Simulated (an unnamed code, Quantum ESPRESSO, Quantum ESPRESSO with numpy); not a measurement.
# Quantum ESPRESSO and the unnamed code on the carriers of Cd2SeS (invented, CuAu-ordered zincblende type), part 3 of 6

Wanted: the same band-edge quantities of Cd2SeS (invented, CuAu-ordered zincblende type) from two programs at one cell.

Quantum ESPRESSO 7.5 and the unnamed code; DFT PBE, scalar-relativistic, plane waves, GBRV ultrasoft pseudopotentials (the session's first sound run).

So far. Step 2 (Ground state, Quantum ESPRESSO): At this level the gap is 0.68 eV on the k-mesh of the self-consistent run, which can miss the band edges.

## 4. Effective masses, Quantum ESPRESSO

The curvature is taken from levels at small steps around each extremum, in 13 directions and at two step lengths.

Input file bands.in:

```
&CONTROL
  verbosity = 'high'
  calculation = 'bands'
  prefix      = 'x'
  outdir      = './tmp'
  pseudo_dir  = './pseudo'
/
&SYSTEM
  nbnd = 28
  ibrav       = 0
  nat         = 4
  ntyp        = 3
  ecutwfc     = 40.0
  ecutrho     = 240.0
  occupations = 'fixed'
/
&ELECTRONS
  diago_full_acc = .true.
  diago_thr_init = 1.0d-9
  conv_thr         = 1.0d-12
  mixing_beta      = 0.7
  electron_maxstep = 100
/
ATOMIC_SPECIES
 S      32.0600  S.upf
 Se     78.9710  Se.upf
 Cd    112.4140  Cd.upf
CELL_PARAMETERS angstrom
     4.284436359    0.000000000    0.000000000
     0.000000000    4.284436359    0.000000000
     0.000000000    0.000000000    6.058352114
ATOMIC_POSITIONS crystal
 S      0.000000000   0.000000000   0.000000000
 Se     0.500000000   0.500000000   0.500000000
 Cd     0.000000000   0.500000000   0.238028910
 Cd     0.500000000   0.000000000   0.761971090
K_POINTS crystal
 159
   0.000000000  0.000000000  0.000000000 1
   0.005455114  0.000000000  0.000000000 1
   0.000000000  0.005455114  0.000000000 1
   0.000000000  0.000000000  0.007713733 1
   0.003857348  0.003857348  0.000000000 1
   0.003857348 -0.003857348  0.000000000 1
   0.003857348  0.000000000  0.005454433 1
   0.003857348  0.000000000 -0.005454433 1
      [... 151 more points cut here ...]
```

The run is started by

```console
OMP_NUM_THREADS=1 mpirun -n 4 pw.x -nk 4 -in bands.in > bands.out
```

Log:

```text
[banner, memory and clock lines left out]
Program PWSCF v.7.5

     Atomic positions and unit cell read from directory:
     ./tmp/x.save/

     Message from routine setup:
     using ibrav=0 with symmetry is DISCOURAGED, use correct ibrav instead

     G-vector sticks info

     bravais-lattice index     =            0
     lattice parameter (alat)  =       8.0964  a.u.
     unit-cell volume          =     750.4789 (a.u.)^3
     number of atoms/cell      =            4
     number of atomic types    =            3
     number of electrons       =        36.00
     number of Kohn-Sham states=           28
     kinetic-energy cutoff     =      40.0000  Ry
     charge density cutoff     =     240.0000  Ry
     Exchange-correlation= SLA  PW   PBE  PBE
                           (   1   4   3   4   0   0   0)

     celldm(1)=   8.096411  celldm(2)=   0.000000  celldm(3)=   0.000000
     celldm(4)=   0.000000  celldm(5)=   0.000000  celldm(6)=   0.000000

     crystal axes: (cart. coord. in units of alat)
               a(1) = (   1.000000   0.000000   0.000000 )
               a(2) = (   0.000000   1.000000   0.000000 )
               a(3) = (   0.000000   0.000000   1.414037 )

     reciprocal axes: (cart. coord. in units 2 pi/alat)
               b(1) = (  1.000000  0.000000  0.000000 )
               b(2) = (  0.000000  1.000000  0.000000 )
               b(3) = (  0.000000  0.000000  0.707195 )

     PseudoPot. # 1 for S  read from file:
     ./pseudo/S.upf
     Pseudo is Ultrasoft + core correction, Zval =  6.0
     Using radial grid of  907 points,  6 beta functions with:
                l(1) =   0
                l(2) =   0
                l(3) =   1
                l(4) =   1
                l(5) =   2
                l(6) =   2
     Q(r) pseudized with  8 coefficients,  rinner =    1.300   1.300   1.300
                                                       1.300   1.300

     PseudoPot. # 2 for Se read from file:
     ./pseudo/Se.upf
     Pseudo is Ultrasoft + core correction, Zval =  6.0
     Using radial grid of  877 points,  6 beta functions with:
                l(1) =   0
                l(2) =   0
                l(3) =   1
                l(4) =   1
                l(5) =   2
                l(6) =   2
     Q(r) pseudized with  8 coefficients,  rinner =    1.300   1.300   1.300
                                                       1.300   1.300

     PseudoPot. # 3 for Cd read from file:
     ./pseudo/Cd.upf
     Pseudo is Ultrasoft + core correction, Zval = 12.0
     Using radial grid of  889 points,  6 beta functions with:
                l(1) =   0
                l(2) =   0
                l(3) =   1
                l(4) =   1
                l(5) =   2
                l(6) =   2
     Q(r) pseudized with  6 coefficients,  rinner =    1.000   1.000   1.000
                                                       1.000   1.000

     atomic species   valence    mass     pseudopotential
     S                 6.00    32.06000     S ( 1.00)
     Se                6.00    78.97100     Se( 1.00)
     Cd               12.00   112.41400     Cd( 1.00)

      8 Sym. Ops. (no inversion) found

   Cartesian axes

     site n.     atom                  positions (alat units)
         1        S      tau(   1) = (   0.0000000   0.0000000   0.0000000  )
         2        Se     tau(   2) = (   0.5000000   0.5000000   0.7070186  )
         3        Cd     tau(   3) = (   0.0000000   0.5000000   0.3365817  )
         4        Cd     tau(   4) = (   0.5000000   0.0000000   1.0774554  )

   Crystallographic axes

     site n.     atom                  positions (cryst. coord.)
         1        S      tau(   1) = (  0.0000000  0.0000000  0.0000000  )
         2        Se     tau(   2) = (  0.5000000  0.5000000  0.5000000  )
         3        Cd     tau(   3) = (  0.0000000  0.5000000  0.2380289  )
         4        Cd     tau(   4) = (  0.5000000  0.0000000  0.7619711  )

     number of k points=   159
                       cart. coord. in units 2pi/alat
        k(    1) = (   0.0000000   0.0000000   0.0000000), wk =   0.0125786
        k(    2) = (   0.0054551   0.0000000   0.0000000), wk =   0.0125786
        k(    3) = (   0.0000000   0.0054551   0.0000000), wk =   0.0125786
        k(    4) = (   0.0000000   0.0000000   0.0054551), wk =   0.0125786
        k(    5) = (   0.0038573   0.0038573   0.0000000), wk =   0.0125786
        k(    6) = (   0.0038573  -0.0038573   0.0000000), wk =   0.0125786
        [...]

                       cryst. coord.
        k(    1) = (   0.0000000   0.0000000   0.0000000), wk =   0.0125786
        k(    2) = (   0.0054551   0.0000000   0.0000000), wk =   0.0125786
        k(    3) = (   0.0000000   0.0054551   0.0000000), wk =   0.0125786
        k(    4) = (   0.0000000   0.0000000   0.0077137), wk =   0.0125786
        k(    5) = (   0.0038573   0.0038573   0.0000000), wk =   0.0125786
        k(    6) = (   0.0038573  -0.0038573   0.0000000), wk =   0.0125786
        [...]

     Dense  grid:    47029 G-vectors     FFT dimensions: (  40,  40,  60)

     Smooth grid:    25739 G-vectors     FFT dimensions: (  36,  36,  48)

     Check: negative core charge=   -0.000001

     The potential is recalculated from file :
     ./tmp/x.save/charge-density

     negative rho (up, down):  4.399E-02 0.000E+00
     Starting wfcs are   26 randomized atomic wfcs +    2 random wfcs

     Band Structure Calculation
     Davidson diagonalization with overlap

     Computing kpt #:     1  of    40 on this pool

     Computing kpt #:     2  of    40 on this pool

     Computing kpt #:     3  of    40 on this pool

     Computing kpt #:     4  of    40 on this pool

     Computing kpt #:     5  of    40 on this pool

     Computing kpt #:     6  of    40 on this pool

     Computing kpt #:     7  of    40 on this pool

     Computing kpt #:     8  of    40 on this pool

     Computing kpt #:     9  of    40 on this pool

     Computing kpt #:    10  of    40 on this pool

     Computing kpt #:    11  of    40 on this pool

     Computing kpt #:    12  of    40 on this pool

     Computing kpt #:    13  of    40 on this pool

     Computing kpt #:    14  of    40 on this pool

     Computing kpt #:    15  of    40 on this pool

     Computing kpt #:    16  of    40 on this pool

[...]
Computing kpt #:    33  of    40 on this pool

     Computing kpt #:    34  of    40 on this pool

     Computing kpt #:    35  of    40 on this pool

     Computing kpt #:    36  of    40 on this pool

     Computing kpt #:    37  of    40 on this pool

     Computing kpt #:    38  of    40 on this pool

     Computing kpt #:    39  of    40 on this pool

     Computing kpt #:    40  of    40 on this pool

     ethr =  1.00E-09,  avg # of iterations = 40.2

     End of band structure calculation

          k = 0.0000 0.0000 0.0000 (  3227 PWs)   bands (ev):

    -7.3580  -6.8794  -2.7985  -2.7985  -2.7961  -2.6133  -2.5344  -2.5344
    -2.4331  -2.4323  -2.3675  -2.0698   1.0501   3.1116   3.1116   4.8514
     4.8978   4.8978   5.5820   8.2950   8.8284  11.0774  11.0774  11.0833
    13.7883  14.9845  14.9845  15.1386

          k = 0.0055 0.0000 0.0000 (  3227 PWs)   bands (ev):

    -7.3580  -6.8794  -2.7985  -2.7985  -2.7961  -2.6133  -2.5344  -2.5344
    -2.4330  -2.4323  -2.3675  -2.0697   1.0501   3.1110   3.1117   4.8511
     4.8945   4.8977   5.5852   8.2958   8.8289  11.0768  11.0776  11.0837
    13.7878  14.9829  14.9835  15.1399

          k = 0.0000 0.0055 0.0000 (  3227 PWs)   bands (ev):

    -7.3580  -6.8794  -2.7985  -2.7985  -2.7961  -2.6133  -2.5344  -2.5344
    -2.4330  -2.4323  -2.3675  -2.0697   1.0501   3.1110   3.1117   4.8511
     4.8945   4.8977   5.5852   8.2958   8.8289  11.0768  11.0776  11.0837
    13.7878  14.9829  14.9835  15.1399

          k = 0.0000 0.0000 0.0055 (  3227 PWs)   bands (ev):

    -7.3580  -6.8795  -2.7985  -2.7985  -2.7961  -2.6133  -2.5344  -2.5344
    -2.4331  -2.4323  -2.3675  -2.0700   1.0505   3.1118   3.1118   4.8485
     4.8975   4.8975   5.5851   8.2953   8.8285  11.0779  11.0779  11.0824
    13.7875  14.9832  14.9832  15.1399

     [... levels at further points cut ...]
          k = 0.0315-0.5315-0.3851 (  3193 PWs)   bands (ev):

    -7.0272  -6.9605  -2.7182  -2.7119  -2.6913  -2.6904  -2.4122  -2.4079
    -2.4042  -2.4022  -2.1807  -2.1015   0.6644   0.8708   3.8744   4.0917
     4.1764   4.4063   7.4239   7.6296  11.3600  11.4599  11.6187  11.6553
    11.8988  12.4553  15.1358  15.3606

     XML data file, pseudopotentials, collected wavefunctions
```

Numbers from this step:

| Quantity | Value |
| --- | --- |
| gap | 0.6842 eV |
| least direct gap at the extrema | 0.6842 eV |

Principal masses from central differences at 0.008 and 0.03 1/Å; none where several bands meet, where no mass tensor could be fitted or where the gap at the point is too small for a parabola; 0.04 and 0.08 1/Å away from Γ, extrapolated to zero step, since the plane-wave count jumps with k. Band extrema:

| band | point | k1 | k2 | k3 | valleys in the zone | degeneracy | E - E_VBM (eV) | direct gap there (eV) | m1 (m_e) | m2 (m_e) | m3 (m_e) | DOS mass of one valley (m_e) | conductivity mass (m_e) | non-parabolicity (1/eV) |
| --- | --- | --- | --- | --- | --- | --- | --- | --- | --- | --- | --- | --- | --- | --- |
| conduction | Γ | 0 | 0 | 0 | 1 | 1 | 0.6842 | 0.6842 | 0.0774 | 0.0774 | 0.0802 | 0.0783 | 0.0783 | 1.4 |
| valence | Γ | 0 | 0 | 0 | 1 | 2 | 0 | 0.6842 | - | - | - | - | - | - |
| valence | R | 0 | -0.5 | 0.5 | 2 | 1 | -0.4557 | 2.919 | 0.227 | 2.98 | 18 | 2.3 | 0.627 | - |

Cartesian directions of the cell. Directional masses, by row:

| band | point | branch from the edge | offset from the edge (eV) | m along 100 (m_e) | m along 010 (m_e) | m along 001 (m_e) | m along 110 (m_e) | m along 101 (m_e) | m along 011 (m_e) | m along 111 (m_e) |
| --- | --- | --- | --- | --- | --- | --- | --- | --- | --- | --- |
| conduction | Γ | 1 | 0 | 0.0774 | 0.0774 | 0.0802 | 0.0774 | 0.0788 | 0.0788 | 0.0783 |
| valence | Γ | 1 | 0 | 3.64 | 3.64 | 0.796 | 0.75 | 1.31 | 1.31 | 0.764 |
| valence | Γ | 2 | 0 | 0.0741 | 0.0741 | 0.796 | 0.0804 | 0.14 | 0.14 | 0.117 |
| valence | Γ | 3 | 0.0463 | 0.769 | 0.769 | 0.0836 | 0.77 | 0.146 | 0.146 | 0.198 |
| valence | R | 1 | 0 | 0.227 | 2.99 | 17 | 0.422 | 0.449 | 5.09 | 0.628 |

The refined gap is 0.684 eV, within a few meV of the value on the ground-state mesh.

## 5. Transport from the interpolated bands, Quantum ESPRESSO

The bands are interpolated by star functions and summed on a fine mesh. With rigid bands and one relaxation time τ, the Seebeck coefficient is free of τ and the conductivities scale with it.

This step: DFT PBE, scalar-relativistic, plane waves, GBRV ultrasoft pseudopotentials (Quantum ESPRESSO with numpy post-processing).

This step gave:

```yaml
hole_density_of_states_mass_at_300_k: 1.79 m_e, all valleys
electron_density_of_states_mass_at_300_k: 0.0901 m_e, all valleys; rough where light
gap_used: 0.6842 eV
```

Mean of the diagonal. Table of Seebeck coefficient by n-type doping:

| n-type doping (cm^-3) | 300 K (μV/K) | 600 K (μV/K) | 900 K (μV/K) |
| --- | --- | --- | --- |
| 1.0e17 | - | -458 | -274 |
| 1.0e18 | - | -282 | -300 |
| 3.0e18 | - | -197 | -247 |
| 1.0e19 | - | -118 | -164 |
| 3.0e19 | - | -69.9 | -103 |
| 1.0e20 | -20.3 | -40.7 | -61.5 |
| 3.0e20 | -12.1 | -27.5 | - |
| 1.0e21 | - | - | - |

Mean of the diagonal. Seebeck coefficient against p-type doping:

| p-type doping (cm^-3) | 300 K (μV/K) | 600 K (μV/K) | 900 K (μV/K) |
| --- | --- | --- | --- |
| 1.0e17 | 782 | 308 | -242 |
| 1.0e18 | 584 | 680 | 37.7 |
| 3.0e18 | 489 | 595 | 440 |
| 1.0e19 | 387 | 493 | 526 |
| 3.0e19 | 297 | 399 | 453 |
| 1.0e20 | 206 | 299 | 353 |
| 3.0e20 | 134 | 212 | 262 |
| 1.0e21 | 70.2 | 127 | 170 |

The hot, lightly doped rows show conduction by both carriers. Its onset is set by the gap, which a semilocal level does not get right.

Settings: bands on 14×14×10 points, 1381 star functions (5 a point), sums on 81×81×55; no shift of the gap.

## 6. Deformation potentials, Quantum ESPRESSO

Levels of different cells share no zero. Differences between bands need none; single edges are taken against the potential at the nuclei.

Numbers from this step:

```
modulus for uniform scaling (Voigt)     : 50.2 GPa
conduction volume potential             : -3.574 eV, from the electrostatic potential at the nuclei
valence volume potential                : -1.527 eV, from the electrostatic potential at the nuclei
longitudinal constants                  : 77.2, 77.2, 61.8 GPa, along x, y and z of the run's Cartesian frame, ions relaxed
bulk modulus                            : 50.2 GPa
volume deformation potential of the gap : -2.047 eV, dE_gap/dlnV
pressure coefficient of the gap         : 40.8 meV/GPa
```

Central differences at +-0.01; hydro per unit volume strain; mean over a degenerate set; potential at the nuclei: smooth potential under a Gaussian of 0.2 Å, mean over atoms; neither reference gives absolute potentials; axial rows are left out, since a level close to the edge can cross it under strain. Deformation, by row:

| strain | band | point | kx (Å⁻¹) | ky (Å⁻¹) | kz (Å⁻¹) | dE/d(strain), from the electrostatic potential at the nuclei (eV) | the same from the deepest semicore band (eV) | lowest branch less the mean (eV) | highest branch less the mean (eV) |
| --- | --- | --- | --- | --- | --- | --- | --- | --- | --- |
| hydro | conduction | Γ | 0 | 0 | 0 | -3.574 | - | - | - |
| hydro | valence | Γ | 0 | 0 | 0 | -1.527 | - | 0 | 0 |

One per cent more volume, by uniform scaling, moves the gap of 0.68 eV by -20 meV.

(Continued in part 4 of 6.)

[Launcher and loader lines and one remark on files are left out of these logs.]

[Logs are printed without paths, hosts, clocks, repeated set-up lines and the standing remarks that a program may print on its own settings, such as how far it seeks lower states.]

[Hosts, paths, dates, database ids (printed as entryN), source tags and the programs' standing remarks are cut or masked in the printed files.]
